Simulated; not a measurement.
## Finding the fault: random fluorite-type (Zr, Ce, Hf, Sn, Ti)O2 solid solution (96 atoms)

Program: an electronic-structure code. The cell: 7 Ti, 64 O, 8 Sn, 8 Ce, 5 Hf and 4 Zr.

File input.yaml:

```yaml
crystal:
  lattice:
    - [10.2, 0.0, 0.0]
    - [0.0, 10.2, 0.0]
    - [0.0, 0.0, 10.2]
  atoms:
    - { symbol: Ti, position: [0.9996, 0.99965, 0.00083], spin: 2.0 }
    - { symbol: O, position: [0.12453, 0.12198, 0.12783] }
    - { symbol: O, position: [0.36932, 0.37174, 0.37422] }
    - { symbol: Sn, position: [0.0023, 0.24791, 0.25052] }
    - { symbol: O, position: [0.12661, 0.37625, 0.37394] }
    - { symbol: O, position: [0.3753, 0.12648, 0.12973] }
    - { symbol: Sn, position: [0.25257, 0.00068, 0.24822] }
    - { symbol: O, position: [0.37321, 0.12539, 0.37803] }
    - { symbol: O, position: [0.12388, 0.37479, 0.1252] }
    - { symbol: Ce, position: [0.25006, 0.24883, 0.99927] }
    - { symbol: O, position: [0.37471, 0.38252, 0.12527] }
    - { symbol: O, position: [0.12671, 0.12462, 0.37463] }
    - { symbol: Hf, position: [0.99917, 0.00393, 0.49475] }
    - { symbol: O, position: [0.12605, 0.12583, 0.62447] }
    - { symbol: O, position: [0.37488, 0.37665, 0.87203] }
    - { symbol: Zr, position: [0.00272, 0.25179, 0.75025] }
    - { symbol: O, position: [0.1217, 0.37358, 0.87492] }
    - { symbol: O, position: [0.37395, 0.12605, 0.6251] }
    [... 72 atom lines left out ...]
    - { symbol: Sn, position: [0.75028, 0.49693, 0.74984] }
    - { symbol: O, position: [0.87669, 0.62401, 0.8742] }
    - { symbol: O, position: [0.62403, 0.87508, 0.62524] }
    - { symbol: Hf, position: [0.75064, 0.74883, 0.50203] }
    - { symbol: O, position: [0.87378, 0.87352, 0.62589] }
    - { symbol: O, position: [0.62797, 0.62156, 0.87367] }
kpoints:
  mp_grid: { grid: [1, 1, 1] }
hamiltonian:
  xc: pbe
scf:
  occupations: { method: fixed }
  max_iter: 75
output:
  forces: true
```

The run is started by

```console
$ dft run input.yaml --threads 4 --pin off --max-ram 8192MiB --backend cpu --events-out ev --progress --plain --runs-dir out
```

Log:

```text
Error: inconsistent input (magnetization.spin_polarized): false but per-atom `spin:`, `per_species`, `initial_magnetization`, `magnetic_field`, or `spin_locking` is set
```

It took 0.01 s on 4 threads of Arm Neoverse V2, shared host; peak memory 0.37 GiB.

**Question.** What is wrong with this input, and how is it mended?

A moment without spin polarisation: crystal.atoms[0].spin = 2.0.

The fix is to switch spin polarisation on, or take the moment out.

The program refused it before any cycle.

[Logs are printed without paths, hosts, clocks, repeated set-up lines and the standing remarks that a program may print on its own settings, such as how far it seeks lower states.]

[Hosts, paths, dates, database ids (printed as entryN), source tags and the programs' standing remarks are cut or masked in the printed files.]
